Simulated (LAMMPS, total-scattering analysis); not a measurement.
# Bridging oxygens and network connectivity in the glass 85 GeO₂ – 13 ZrO₂ – 2 NiO, counted from the composition

Adding zirconia and a little nickel oxide to germania brings in more oxygen than a network of corner-sharing GeO₄ tetrahedra can use for bridges. How much of the network is thereby opened matters to a glass maker, because stiffness and the viscosity of the melt depend on it. A count of bonds gives an estimate from the composition alone, which a melt-quench simulation can then test.

## The bond count

Germanium is taken as the only network former, and zirconium and nickel as modifiers. Two approximations enter:

1. Every Ge has exactly four oxygen neighbours, so $T$ formers make $4T$ bonds.
2. Every oxygen is bound to two formers (bridging, BO) or to one (non-bridging, NBO).

Counting the oxygens, and then the bonds from the oxygen side, gives

$$N_{BO}+N_{NBO}=N_O,\qquad 2N_{BO}+N_{NBO}=4T,$$

and hence

$$N_{NBO}=2N_O-4T.$$

Each non-bridging oxygen occupies one corner of one tetrahedron, so the mean number of bridges a tetrahedron is

$$\bar n=4-\frac{N_{NBO}}{T}.$$

The composition fixes this mean but not the spread over the classes $Q^n$, the tetrahedra with $n$ bridges. Two limiting assumptions are useful. If each corner bridges independently with probability $p=\bar n/4$, then

$$Q^n=\binom{4}{n}p^n(1-p)^{4-n}.$$

If the non-bridging oxygens avoid each other, only the two classes next to $\bar n$ occur. For $\bar n$ between 3 and 4 this gives $Q^4=\bar n-3$.

Both approximations can be relaxed. Let $N_0$, $N_1$ and $N_3$ oxygens have no, one and three formers, and let the mean coordination of Ge be $4+\delta$. The same two counts then give

$$N_1+2N_0-N_3=2N_O-(4+\delta)T.$$

A free oxygen thus lowers the number of non-bridging ones by two, and a tricluster (an oxygen with three formers) raises it by one.

## The numbers for this glass

| quantity | symbol | value | unit | origin |
| --- | --- | --- | --- | --- |
| atoms of Ge in the cell | $N_{Ge}$ | 171 | – | from the composition of the simulated cell |
| atoms of O in the cell | $N_{O}$ | 399 | – | from the composition of the simulated cell |
| share of free oxygens | $f_0$ | 1.5 | % | computed [1] |
| share of oxygens with three formers | $f_3$ | 0.30 | % | computed [1] |

[1] Computed: LAMMPS, classical molecular dynamics, Morse and Coulomb pair potential with partial charges (Pedone and co-workers, 2006).

With $T=N_{Ge}=171$,

$$N_{NBO}=2\times399-4\times171=114,$$

$$f_{NBO}=100\times\frac{114}{399}=28.6\ \%.$$

The other $399-114=285$ oxygens can bridge. For the tetrahedra,

$$\frac{N_{NBO}}{T}=\frac{114}{171}=0.667,\qquad \bar n=4-0.667=3.33,\qquad p=\frac{3.33}{4}=0.833.$$

The two models of the spread give

$$Q^4_{rand}=100\times0.833^4=48.1\ \%,$$

$$Q^4_{bin}=100\times(3.33-3)=33.0\ \%.$$

Connectivity can also be expressed as mechanical constraints. An atom with $r\ge2$ bonds has $r/2$ bond-length constraints and $2r-3$ angular ones: 7 for Ge and 2 for a bridging oxygen. A non-bridging oxygen has no angle of its own and contributes only ½. Over formers and oxygens,

$$n_c=\frac{7\times171+2\times285+114/2}{171+399}=3.20.$$

This lies above the rigidity threshold of three constraints an atom, but only while the angles at the bridging oxygens are held. These oxygens are half of the atoms counted, so freeing their angles would lower $n_c$ by 0.5, to about 2.7. The count therefore does not settle whether the network is rigid; it also leaves out the constraints of the modifier ions.

## The simulated glass

The reference is a classical molecular-dynamics simulation with a fitted pair potential, neither an electronic-structure calculation nor a measurement. Ge–O bonds were counted within a cutoff set at the first minimum of their pair function.

Oxygens by number of formers bound, simulated glass (computed: LAMMPS, classical molecular dynamics, Morse and Coulomb pair potential with partial charges (Pedone and co-workers, 2006)):

| formers bound | share (%) |
| --- | --- |
| 0 | 1.50 |
| 1 | 23.9 |
| 2 | 74.3 |
| 3 or more | 0.300 |

Qⁿ classes over all tetrahedra, simulated glass (computed: LAMMPS, classical molecular dynamics, Morse and Coulomb pair potential with partial charges (Pedone and co-workers, 2006)):

| n | share (%) |
| --- | --- |
| 0 | 0 |
| 1 | 1.20 |
| 2 | 5.30 |
| 3 | 40.7 |
| 4 | 52.7 |

With the simulated free oxygens and triclusters put into the bond count, and $\delta$ still zero,

$$f_1'=28.6-2\times1.5+0.30=25.9\ \%.$$

This is a diagnosis of the miss rather than a second prediction, since it uses the simulation's own shares.

| quantity | this estimate | held against | unit | estimate less reference |
| --- | --- | --- | --- | --- |
| share of non-bridging oxygens | 28.6 | 23.9 (a) | % | +4.70 |
| the same with free oxygens and triclusters counted | 25.9 | 23.9 (a) | % | +2.0 |
| mean number of bridges | 3.33 | 3.45 (a) | – | −0.12 |
| share of Q4, random model | 48.1 | 52.7 (a) | % | −4.6 |
| share of Q4, two-class model | 33.0 | 52.7 (a) | % | −19.7 |

(a) Full calculation, as in [1].

## What the miss says

The simple count gives 4.7 percentage points too many non-bridging oxygens. Free oxygens are few, but each counts twice, and they explain 3.0 points; triclusters give back 0.3.

The remaining 2.0 points follow from the coordination of Ge. In the relaxed count, $\delta$ lowers the non-bridging share by $\delta T/N_O$, with $T/N_O$ about 0.43, so $\delta$ must be about 0.05. That is one extra neighbour for roughly every twenty Ge atoms, as counted with the chosen cutoff. The simulation's own neighbour count agrees: about 4 % of the Ge atoms have five or six oxygen neighbours. The low estimate of $\bar n$ is the same miss seen from the tetrahedra.

For the spread, the direct comparison mixes an error in the mean with an error in the model. At the simulated mean of 3.45, the two-class model gives 45 % $Q^4$. The random model rises by about $p^3\times0.12$, or 7 points, to about 55 %. The simulated 52.7 % lies between them, nearer the random value and only about four tetrahedra away from it in this cell. The $Q^1$ and $Q^2$ units also rule out a strict two-class network. Such disorder is expected after a simulated quench, which freezes in the arrangement of a hot melt; a slowly cooled glass may be more ordered.

The simulation thus bears out the counting to within a few points: somewhat over seven oxygens in ten bridge, and a tetrahedron has on average between three and four bridges. Two reservations belong to this substance.

- **Germanium coordination.** Germanates are known to take up added oxygen partly by raising the coordination of Ge instead of breaking bridges. Each 0.1 added to the mean coordination removes about 4 points of non-bridging oxygen. Whether the fitted potential gives this effect its proper size is not tested here.
- **The role of zirconium.** Zr binds oxygen strongly and acts in part as a former, yet a Ge–O–Zr link is called non-bridging in both the count and the analysis. Their agreement cannot test that choice. The count describes the germanium network alone, and the glass as a whole is better connected than $\bar n$ suggests.

Measured cost of a run of the study that this comes from (LAMMPS, dynamics of 30118 steps in all, Zr26Ni5Ge171O399, 601 atoms): 1.8 min on 1 thread of Intel Xeon Platinum 8488C (Sapphire Rapids), shared host.
